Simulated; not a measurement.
# The stack of Zr2CS2 MXene under blue phosphorene, shifted by two thirds of the diagonal under a gate, part 2 of 3

Aim: charge, voltage and capacitance of the stack of Zr2CS2 MXene under blue phosphorene, shifted by two thirds of the diagonal in a field-effect set-up.

Plane-wave DFT, PBE-D3(BJ), built-in PAW.

So far. Step 2 (Relaxation): The lattice constant a goes from 3.284 to 3.406 Å.

## (3) Gated layer, added electrons 0, start network

The slab is cut off from its images along the normal. A charged sheet stands for each gate, the layer takes the opposite charge, and a barrier ahead of the sheet keeps electrons from leaking to it. The uncharged case sets the zero; a dense mesh is needed because few carriers fill a small part of the zone.

The cell differs from the one that the last finished run ended in (c 52.160 → 50.116 Å).

File input.yaml:

```yaml
crystal:
  lattice:
    - [3.4059444375, 0.0, 0.0]
    - [-1.7029722188, 2.9496344068, 0.0]
    - [0.0, 0.0, 50.1161881595]
  atoms:
    - { symbol: S, position: [0.3333333333, 0.6666666667, 0.4050587394] }
    - { symbol: Zr, position: [0.6666666667, 0.3333333333, 0.4364659724] }
    - { symbol: C, position: [0.0, 0.0, 0.4635221521] }
    - { symbol: Zr, position: [0.3333333333, 0.6666666667, 0.4893003221] }
    - { symbol: S, position: [0.6666666667, 0.3333333333, 0.5216546998] }
    - { symbol: P, position: [0.3333333333, 0.6666666667, 0.5712119125] }
    - { symbol: P, position: [0.0, 0.0, 0.5949412606] }
  periodic: [true, true, false]
  symmetry: { detect: true }
kpoints:
  mp_grid: { grid: [66, 66, 1] }
  band_path:
    path: [[0, 0, 0], [0.5, 0, 0], [0.33333333, 0.33333333, 0], [0, 0, 0]]
    npoints: 16
hamiltonian:
  xc: pbe
  dispersion: d3bj
scf:
  occupations: { method: fermi_dirac, width: 0.05 }
  convergence: { dr2_threshold: 1.0e-10 }
output:
  forces: true
  eigenvalues: true
  dos: { projected: true, e_range: [-3, 3], de: 0.01 }
  write_potential: true
  write_density: true
  volumetric_format: npy
  elf: true
external_charges:
  - { charge: 0, barrier: 10, axis: 3, height: 32.816, sigma: 0.25 }
```

The run is started by

```console
> dft run input.yaml --threads 4 --pin off --max-ram 12288MiB --backend cpu --events-out ev --progress --plain --runs-dir out
```

Numbers of over 12 decimals in the logs are rounded to 6 here.

Log:

```text
[...]
Crystal: 7 atoms, lattice volume = 503.482 Å³
Basis set: ecut = 420 eV, 9863 PW (Γ), exchange–correlation on 48×48×720 points (8 copies of the dense FFT grid, shifted against one another)
Bands: 32, of which v1, the nominal top of the filled ones, is band 25 counted from 1 (24 counted from 0)
Symmetry: 6 space group operations
[...]
k-points: 397 of 4356 (time reversal used)
[...]
SCF iter   1: F=—  HF=-11942.179475 eV  |F-HF|=—  |Δ(HF+E_count)|=         —  Δρ=1.82e-3  dr2=2.87e-1  ethr=1.77e-3  ⟨swp⟩=14.7  Hψ=105076  notcnv=0  defer=48
[...]
SCF iter  10: F=-11942.168784 eV  HF=-11942.168784 eV  |F-HF|=1.57e-9  |Δ(HF+E_count)|=   6.32e-9  Δρ=7.49e-8  dr2=7.83e-11  ethr=1.00e-12  ⟨swp⟩=22.6  Hψ=135485  notcnv=0
SCF 1 converged in 10 iterations: F = -11942.168784 eV  dr2 = 7.83e-11
[...]
NSCF: frozen V_eff on 49 k-points
SCF converged after 10 iterations
Free energy (F): -11942.168784 eV
[...]
Internal energy: -11942.155851 eV  (E = F + TS)
E sigma→0 (E₀):  -11942.162317 eV
Entropy (-TS):   -0.012933 eV (-1.848 meV/atom)
Fermi energy:    -5.579678 eV
[...]
--- Forces (eV/Å), atoms and charges each counted from 1 ---
  atom   1  S      0.00000000     0.00000000    -0.02149785
  atom   2  Zr     0.00000000    -0.00000000     0.03329349
  atom   3  C     -0.00000000    -0.00000000     0.00737398
  atom   4  Zr     0.00000000     0.00000000    -0.04005704
  atom   5  S     -0.00000000    -0.00000000     0.03772650
  atom   6  P      0.00000000     0.00000000    -0.00902074
  atom   7  P     -0.00000000    -0.00000000    -0.04009770
  external charge   1     0.00000000     0.00000000     0.03227924
  max |Σ_I F_I| component, the external charges' with the atoms': 1.28e-7 eV/Å
--- Band table (eV; the first three rows and the last of 397) ---
  k-point 0: bands = [... 21 lower, -6.8734, -5.2844, -5.2844, -5.2146, -4.3013, -4.3013, -4.0694, -3.6312, ... 3 higher]
  k-point 1: bands = [... 21 lower, -6.7959, -5.3197, -5.3004, -5.2102, -4.2944, -4.2859, -4.0559, -3.6113, ... 3 higher]
  k-point 2: bands = [... 21 lower, -6.7175, -5.4124, -5.3451, -5.2049, -4.2839, -4.2429, -4.0157, -3.5539, ... 3 higher]
  k-point 396: bands = [... 21 lower, -7.7945, -7.7861, -7.7656, -7.1908, -3.8070, -3.2072, -2.9570, -2.7613, ... 3 higher]
```

The job ended after 5.2 min (4 threads of Arm Neoverse V1, shared host; peak memory 4.3 GiB; 21 min of CPU time).

Numbers from this step:

```yaml
energy_at_zero_smearing: -11942.1623 eV
potential_beyond_the_upper_barrier_and_gate_less_the_barrier_from_the_fermi_level: 5.048 eV
```

Running mean over a fixed 2.6 Å (it still follows the layers) of the planar mean; beyond a gate it holds the 10 eV model barrier. The electron's electrostatic potential energy less the Fermi level by z:

z (Å), electron's electrostatic potential energy less the Fermi level (eV) and a bar from the least value:
```
        4        6.1 ###################
        6        6.1 ###################
        8        6.1 ###################
       10        6.1 ###################
       12        6.1 ###################
       14        6.1 ###################
       16        6.1 ###################
       18        5.9 ###################
       20       -1.6 ##########
       22       -9.1 
       24       -9.4 
       26       -4.7 ######
       28       -3.8 #######
       30       -5.6 #####
       32        6.5 ####################
       34       14.3 #############################
       36       15.0 ##############################
       38       15.0 ##############################
       40       15.0 ##############################
       42       15.0 ##############################
       44       15.0 ##############################
       46       15.0 ##############################
```

The density of states has structure finer than the step of the table below, so its rows give means over 0.2 eV, whole bins alone (the curve runs from -3 to 1.99 eV). Peaks (eV: height): -2.85: 9.21, -2.68: 11.8, -2.61: 11.7, -2.47: 12.7, -2.41: 9.10, -2.19: 8.49, -1.89: 9.72.

The density of states by energy, zero at the Fermi level; means over each step:

| energy (eV) | density of states (states/eV a cell) |
| --- | --- |
| -2.8 | 6.70 |
| -2.6 | 9.65 |
| -2.4 | 8.22 |
| -2.2 | 5.58 |
| -2.0 | 5.41 |
| -1.8 | 4.66 |
| -1.6 | 5.58 |
| -1.4 | 6.21 |
| -1.2 | 4.69 |
| -1.0 | 3.91 |
| -0.8 | 3.50 |
| -0.6 | 1.94 |
| -0.4 | 1.82 |
| -0.2 | 1.76 |
| 0.0 | 1.56 |
| 0.2 | 1.53 |
| 0.4 | 1.39 |
| 0.6 | 1.04 |
| 0.8 | 1.14 |
| 1.0 | 1.61 |
| 1.2 | 2.42 |
| 1.4 | 2.35 |
| 1.6 | 2.63 |
| 1.8 | 2.26 |

Projected DOS per atom over height of the atomic layer and energy from the Fermi level. Layers: S Zr C Zr S P P from below.

Ten even steps from '_' (0.02 states/eV) to '@' (2.17 states/eV), each cell a mean:
```
__..__..__....
__::__::__::::
__::__::__....
__::__::__....
__..__..______
__..__..______
__..__..______
....__..______
....__..______
....__..__....
..________....
..__..__......
==..::..::::::
++..::..::..::
**..::::++::::
**::::::##::::
**::::::++....
**----::++....
**==++--==....
####@@++++..::
++**@@++++..::
==::----++::==
```
Columns: height of the atomic layer (Å) from 20.3 to 29.8 (not evenly spaced); rows upwards: energy from the Fermi level (eV) from -2.98 to 1.97.

The electronic bands at the labelled points (eV, zero at the Fermi level):

| point | band 22 | band 23 | band 24 | band 25 | band 26 | band 27 | band 28 | band 29 |
| --- | --- | --- | --- | --- | --- | --- | --- | --- |
| Γ | -1.29 | 0.30 | 0.30 | 0.37 | 1.28 | 1.28 | 1.51 | 1.95 |
| halfway | -1.51 | -1.05 | -0.71 | -0.40 | 0.23 | 1.36 | 2.53 | 2.72 |
| M | -1.70 | -1.69 | -1.23 | -0.61 | -0.50 | 1.00 | 2.34 | 3.20 |
| halfway | -2.25 | -2.11 | -1.50 | -1.46 | 0.78 | 2.51 | 2.92 | 3.16 |
| K | -2.21 | -2.21 | -2.19 | -1.61 | 1.77 | 2.37 | 2.62 | 2.82 |
| halfway | -1.84 | -1.56 | -1.13 | -0.37 | 1.22 | 1.39 | 2.58 | 3.07 |
| Γ | -1.29 | 0.30 | 0.30 | 0.37 | 1.28 | 1.28 | 1.51 | 1.95 |

ELF in the ca plane at fractional y = 0.667, with atoms of S and Zr and P within 0.2 Å of it. It is the smooth field of the valence electrons, not physical close to the nuclei.

Ten even steps from '0' (0.00) to '9' (0.94), each cell a mean:
```
00000000000001233211222576311378875101345677
00000000000000011101322577522478886200135677
00000000000013566521112565211257874113566667
00000000000257899873112432355325541168888754
00000000002479986786312213778721210499446642
00000000002589940387422115723830001698002531
00000000002589962587322215856830101599104531
00000000001368998884112322688522321389778643
00000000000135788741112453222136752136777766
```
Columns run along c (16.0 Å, from fractional 0.29 to 0.61 of the cell), rows up along a (3.4 Å). Atoms in or near the plane, at fractional coordinates: S at (0.41, 0.33), Zr at (0.49, 0.33), P at (0.57, 0.33).

Valence density in the ca plane at fractional y = 0.667, with atoms of S and Zr and P within 0.2 Å of it. It is the smooth field of the valence electrons, not physical close to the nuclei.

Ten steps, logarithmic in the rise over the least value, from '0' (0.0 e/Å³) to '9' (3.9 e/Å³), each cell a mean:
```
00000000000000000123334455555443344555322233
00000000000000000112333455555543334555422223
00000000000000000123444444444444444554322334
00000000000000001346665443334467764443223455
00000000000000002467776533333589986332234665
00000000000000012576466543233699997422235652
00000000000000012467676533233699996322235654
00000000000000001356776433333578875433224566
00000000000000001235554444444445544444322345
```
Columns run along c (16.0 Å, from fractional 0.26 to 0.58 of the cell), rows up along a (3.4 Å). Atoms in or near the plane, at fractional coordinates: S at (0.41, 0.33), Zr at (0.49, 0.33), P at (0.57, 0.33).

Electrostatic potential energy in the ca plane at fractional y = 0.667, with atoms of S and Zr and P within 0.2 Å of it. With pseudopotentials it is smooth inside the atoms' cores, unlike the true potential.

Values in eV, 5 rows by 16 columns, each cell a mean:
```
  1   1   1   1   0  -1  -7 -17  -8  -5  -6  -8  -4  -3  -6 -10
  1   1   1   1   0  -4  -8 -12  -7 -10 -12  -6  -3  -5  -9  -8
  1   1   1   1  -1 -27 -26  -5  -5 -35 -47  -7  -2 -24 -43  -6
  1   1   1   0  -2 -32 -30  -5  -6 -43 -55  -9  -2 -32 -54  -7
  1   1   1   1   0 -12 -13  -9  -6 -18 -24  -6  -2 -10 -19  -6
```
Columns run along c (16.0 Å, from fractional 0.29 to 0.61 of the cell; values clipped at the 3rd and 97th percentile), rows up along a (3.4 Å). Atoms in or near the plane, at fractional coordinates: S at (0.41, 0.33), Zr at (0.49, 0.33), P at (0.57, 0.33).

There is no gap.

## (4) Gated layer, added electrons 0.5×10¹³ per cm², start atoms

input.yaml, as its differences from that of step 3:

```diff
@@ -15,7 +15,5 @@
   symmetry: { detect: true }
+total_charge: -0.005023
 kpoints:
   mp_grid: { grid: [66, 66, 1] }
-  band_path:
-    path: [[0, 0, 0], [0.5, 0, 0], [0.33333333, 0.33333333, 0], [0, 0, 0]]
-    npoints: 16
 hamiltonian:
@@ -29,3 +27,2 @@
   eigenvalues: true
-  dos: { projected: true, e_range: [-3, 3], de: 0.01 }
   write_potential: true
@@ -33,4 +30,4 @@
   volumetric_format: npy
-  elf: true
 external_charges:
   - { charge: 0, barrier: 10, axis: 3, height: 32.816, sigma: 0.25 }
+  - { charge: 0.005023, axis: 3, height: 34.316, sigma: 0.42 }
```

Log:

```text
[...]
Crystal: 7 atoms, lattice volume = 503.482 Å³
Basis set: ecut = 420 eV, 9863 PW (Γ), exchange–correlation on 48×48×720 points (8 copies of the dense FFT grid, shifted against one another)
Bands: 33, of which v1, the nominal top of the filled ones, is band 25 counted from 1 (24 counted from 0)
Symmetry: 6 space group operations
[...]
k-points: 397 of 4356 (time reversal used)
[...]
SCF iter   1: F=—  HF=-11946.710783 eV  |F-HF|=—  |Δ(HF+E_count)|=         —  Δρ=4.01e-2  dr2=7.81e1  ethr=3.10e-3  ⟨swp⟩=14.8  Hψ=108813  notcnv=0  defer=19
[...]
SCF iter  12: F=-11942.193427 eV  HF=-11942.193427 eV  |F-HF|=1.80e-9  |Δ(HF+E_count)|=   7.69e-9  Δρ=1.01e-7  dr2=8.56e-11  ethr=1.00e-12  ⟨swp⟩=26.5  Hψ=165294  notcnv=0
SCF 1 converged in 12 iterations: F = -11942.193427 eV  dr2 = 8.56e-11
[...]
SCF converged after 12 iterations
Free energy (F): -11942.193427 eV
[...]
Internal energy: -11942.180555 eV  (E = F + TS)
E sigma→0 (E₀):  -11942.186991 eV
Entropy (-TS):   -0.012872 eV (-1.839 meV/atom)
Fermi energy:    -5.426621 eV
[...]
--- Forces (eV/Å), atoms and charges each counted from 1 ---
  atom   1  S      0.00000000     0.00000000    -0.02144808
  atom   2  Zr     0.00000000    -0.00000000     0.03329040
  atom   3  C      0.00000000    -0.00000000     0.00580317
  atom   4  Zr     0.00000000     0.00000000    -0.03758498
  atom   5  S      0.00000000    -0.00000000     0.03615079
  atom   6  P      0.00000000     0.00000000    -0.01519857
  atom   7  P     -0.00000000    -0.00000000    -0.03430292
  external charge   1     0.00000000     0.00000000     0.03351733
  external charge   2     0.00000000     0.00000000    -0.00022681
  max |Σ_I F_I| component, the external charges' with the atoms': 3.24e-7 eV/Å
--- Band table (eV; the first three rows and the last of 397) ---
  k-point 0: bands = [... 21 lower, -6.7249, -5.1315, -5.1315, -5.0712, -4.1482, -4.1482, -3.9187, -3.4830, ... 4 higher]
  k-point 1: bands = [... 21 lower, -6.6457, -5.1671, -5.1475, -5.0664, -4.1413, -4.1328, -3.9052, -3.4631, ... 4 higher]
  k-point 2: bands = [... 21 lower, -6.5676, -5.2599, -5.1922, -5.0608, -4.1308, -4.0898, -3.8647, -3.4060, ... 4 higher]
  k-point 396: bands = [... 21 lower, -7.6419, -7.6330, -7.6127, -7.0411, -3.6626, -3.0548, -2.8039, -2.6104, ... 4 higher]
```

Elapsed: 5.8 min, on 4 threads; peak memory 4.3 GiB; 23 min of CPU time.

Numbers from this step:

```
energy at zero smearing                                                             : -11942.1870 eV
potential beyond the upper barrier and gate, less the barrier, from the Fermi level : 4.742 eV
```

Against the uncharged case this takes +0.31 V.

## (5) Gated layer, added electrons -0.5×10¹³ per cm², start atoms

input.yaml, as its differences from that of step 4:

```diff
@@ -15,3 +15,3 @@
   symmetry: { detect: true }
-total_charge: -0.005023
+total_charge: 0.005023
 kpoints:
@@ -32,2 +32,2 @@
   - { charge: 0, barrier: 10, axis: 3, height: 32.816, sigma: 0.25 }
-  - { charge: 0.005023, axis: 3, height: 34.316, sigma: 0.42 }
+  - { charge: -0.005023, axis: 3, height: 34.316, sigma: 0.42 }
```

Log:

```text
[...]
Crystal: 7 atoms, lattice volume = 503.482 Å³
Basis set: ecut = 420 eV, 9863 PW (Γ), exchange–correlation on 48×48×720 points (8 copies of the dense FFT grid, shifted against one another)
Bands: 32, of which v1, the nominal top of the filled ones, is band 25 counted from 1 (24 counted from 0)
Symmetry: 6 space group operations
[...]
k-points: 397 of 4356 (time reversal used)
[...]
--- Band table (eV; the first three rows and the last of 397) ---
  k-point 0: bands = [... 21 lower, -7.0224, -5.4376, -5.4376, -5.3584, -4.4547, -4.4547, -4.2204, -3.7799, ... 3 higher]
  k-point 1: bands = [... 21 lower, -6.9463, -5.4726, -5.4536, -5.3544, -4.4478, -4.4393, -4.2070, -3.7598, ... 3 higher]
  k-point 2: bands = [... 21 lower, -6.8678, -5.5653, -5.4984, -5.3493, -4.4372, -4.3963, -4.1670, -3.7022, ... 3 higher]
  k-point 396: bands = [... 21 lower, -7.9474, -7.9394, -7.9189, -7.3409, -3.9518, -3.3599, -3.1104, -2.9124, ... 3 higher]
[key lines of the parts left out:]
SCF converged after 12 iterations
Free energy (F): -11942.142710 eV
Fermi energy:    -5.733026 eV
```

The job ended after 5.7 min (4 threads; peak memory 4.2 GiB).

Against the uncharged case this takes -0.31 V.

## (6) Gated layer, added electrons 2×10¹³ per cm², start atoms

input.yaml, as its differences from that of step 5:

```diff
@@ -15,3 +15,3 @@
   symmetry: { detect: true }
-total_charge: 0.005023
+total_charge: -0.020093
 kpoints:
@@ -32,2 +32,2 @@
   - { charge: 0, barrier: 10, axis: 3, height: 32.816, sigma: 0.25 }
-  - { charge: -0.005023, axis: 3, height: 34.316, sigma: 0.42 }
+  - { charge: 0.020093, axis: 3, height: 34.316, sigma: 0.42 }
```

Log:

```text
[...]
Crystal: 7 atoms, lattice volume = 503.482 Å³
Basis set: ecut = 420 eV, 9863 PW (Γ), exchange–correlation on 48×48×720 points (8 copies of the dense FFT grid, shifted against one another)
Bands: 33, of which v1, the nominal top of the filled ones, is band 25 counted from 1 (24 counted from 0)
Symmetry: 6 space group operations
[...]
k-points: 397 of 4356 (time reversal used)
[...]
--- Band table (eV; the first three rows and the last of 397) ---
  k-point 0: bands = [... 21 lower, -6.2815, -4.6747, -4.6747, -4.6437, -3.6907, -3.6907, -3.4691, -3.0410, ... 4 higher]
  k-point 1: bands = [... 21 lower, -6.1974, -4.7119, -4.6906, -4.6370, -3.6839, -3.6753, -3.4552, -3.0214, ... 4 higher]
  k-point 2: bands = [... 21 lower, -6.1199, -4.8046, -4.7354, -4.6309, -3.6735, -3.6324, -3.4141, -2.9650, ... 4 higher]
  k-point 396: bands = [... 21 lower, -7.1858, -7.1757, -7.1556, -6.5945, -3.2325, -2.5996, -2.3466, -2.1598, ... 4 higher]
[key lines of the parts left out:]
SCF converged after 13 iterations
Free energy (F): -11942.258810 eV
Fermi energy:    -4.969284 eV
```

Run time: 5.7 min. Hardware: 4 threads; peak memory 4.3 GiB; 23 min of CPU time.

Against the uncharged case this takes +1.22 V.

## (7) Gated layer, added electrons -2×10¹³ per cm², start atoms

input.yaml, as its differences from that of step 6:

```diff
@@ -15,3 +15,3 @@
   symmetry: { detect: true }
-total_charge: -0.020093
+total_charge: 0.020093
 kpoints:
@@ -32,2 +32,2 @@
   - { charge: 0, barrier: 10, axis: 3, height: 32.816, sigma: 0.25 }
-  - { charge: 0.020093, axis: 3, height: 34.316, sigma: 0.42 }
+  - { charge: -0.020093, axis: 3, height: 34.316, sigma: 0.42 }
```

Log:

```text
[...]
Crystal: 7 atoms, lattice volume = 503.482 Å³
Basis set: ecut = 420 eV, 9863 PW (Γ), exchange–correlation on 48×48×720 points (8 copies of the dense FFT grid, shifted against one another)
Bands: 32, of which v1, the nominal top of the filled ones, is band 25 counted from 1 (24 counted from 0)
Symmetry: 6 space group operations
[...]
k-points: 397 of 4356 (time reversal used)
[...]
--- Band table (eV; the first three rows and the last of 397) ---
  k-point 0: bands = [... 21 lower, -7.4716, -5.8990, -5.8990, -5.7925, -4.9167, -4.9167, -4.6756, -4.2283, ... 3 higher]
  k-point 1: bands = [... 21 lower, -7.3994, -5.9333, -5.9150, -5.7893, -4.9098, -4.9013, -4.6625, -4.2080, ... 3 higher]
  k-point 2: bands = [... 21 lower, -7.3206, -6.0257, -5.9598, -5.7851, -4.8991, -4.8583, -4.6230, -4.1498, ... 3 higher]
  k-point 396: bands = [... 21 lower, -8.4073, -8.4011, -8.3802, -7.7934, -4.3893, -3.8199, -3.5722, -3.3675, ... 3 higher]
[key lines of the parts left out:]
SCF converged after 12 iterations
Free energy (F): -11942.055878 eV
Fermi energy:    -6.194799 eV
```

Wall time 5.6 min (4 threads); peak memory 4.2 GiB.

Against the uncharged case this takes -1.23 V.

## (8) Gated layer, added electrons 6×10¹³ per cm²

input.yaml, as its differences from that of step 7:

```diff
@@ -15,5 +15,8 @@
   symmetry: { detect: true }
-total_charge: 0.020093
+total_charge: -0.060278
 kpoints:
   mp_grid: { grid: [66, 66, 1] }
+  band_path:
+    path: [[0, 0, 0], [0.5, 0, 0], [0.33333333, 0.33333333, 0], [0, 0, 0]]
+    npoints: 16
 hamiltonian:
@@ -27,2 +30,3 @@
   eigenvalues: true
+  dos: { projected: true, e_range: [-3, 3], de: 0.01 }
   write_potential: true
@@ -30,4 +34,5 @@
   volumetric_format: npy
+  elf: true
 external_charges:
   - { charge: 0, barrier: 10, axis: 3, height: 32.816, sigma: 0.25 }
-  - { charge: -0.020093, axis: 3, height: 34.316, sigma: 0.42 }
+  - { charge: 0.060278, axis: 3, height: 34.316, sigma: 0.42 }
```

Log:

```text
[...]
Crystal: 7 atoms, lattice volume = 503.482 Å³
Basis set: ecut = 420 eV, 9863 PW (Γ), exchange–correlation on 48×48×720 points (8 copies of the dense FFT grid, shifted against one another)
Bands: 33, of which v1, the nominal top of the filled ones, is band 25 counted from 1 (24 counted from 0)
Symmetry: 6 space group operations
[...]
k-points: 397 of 4356 (time reversal used)
[...]
--- Band table (eV; the first three rows and the last of 397) ---
  k-point 0: bands = [... 21 lower, -5.0868, -3.5262, -3.4722, -3.4722, -2.4867, -2.4867, -2.2900, -1.8833, ... 4 higher]
  k-point 1: bands = [... 21 lower, -5.0173, -3.5368, -3.4915, -3.4881, -2.4800, -2.4713, -2.2752, -1.8648, ... 4 higher]
  k-point 2: bands = [... 21 lower, -4.9437, -3.6109, -3.5328, -3.5019, -2.4700, -2.4285, -2.2316, -1.8110, ... 4 higher]
  k-point 396: bands = [... 21 lower, -5.9839, -5.9709, -5.9510, -5.4235, -2.1105, -1.4027, -1.1431, -0.9737, ... 4 higher]
[key lines of the parts left out:]
SCF converged after 12 iterations
Free energy (F): -11942.371015 eV
Fermi energy:    -3.765463 eV
```

It took 6 min on 4 threads; peak memory 4.3 GiB; 24 min of CPU time.

Against the uncharged case this takes +3.63 V.

(Part 2 of 3 ends here.)

[Logs are printed without paths, hosts, clocks, repeated set-up lines and the standing remarks that a program may print on its own settings, such as how far it seeks lower states.]

[Hosts, paths, dates, database ids (printed as entryN), source tags and the programs' standing remarks are cut or masked in the printed files.]

[Maps of the electrostatic potential energy from the program leave out the sawtooth potential of an applied field or a dipole correction, so their vacuum need not be flat; planar profiles and work functions include it.]
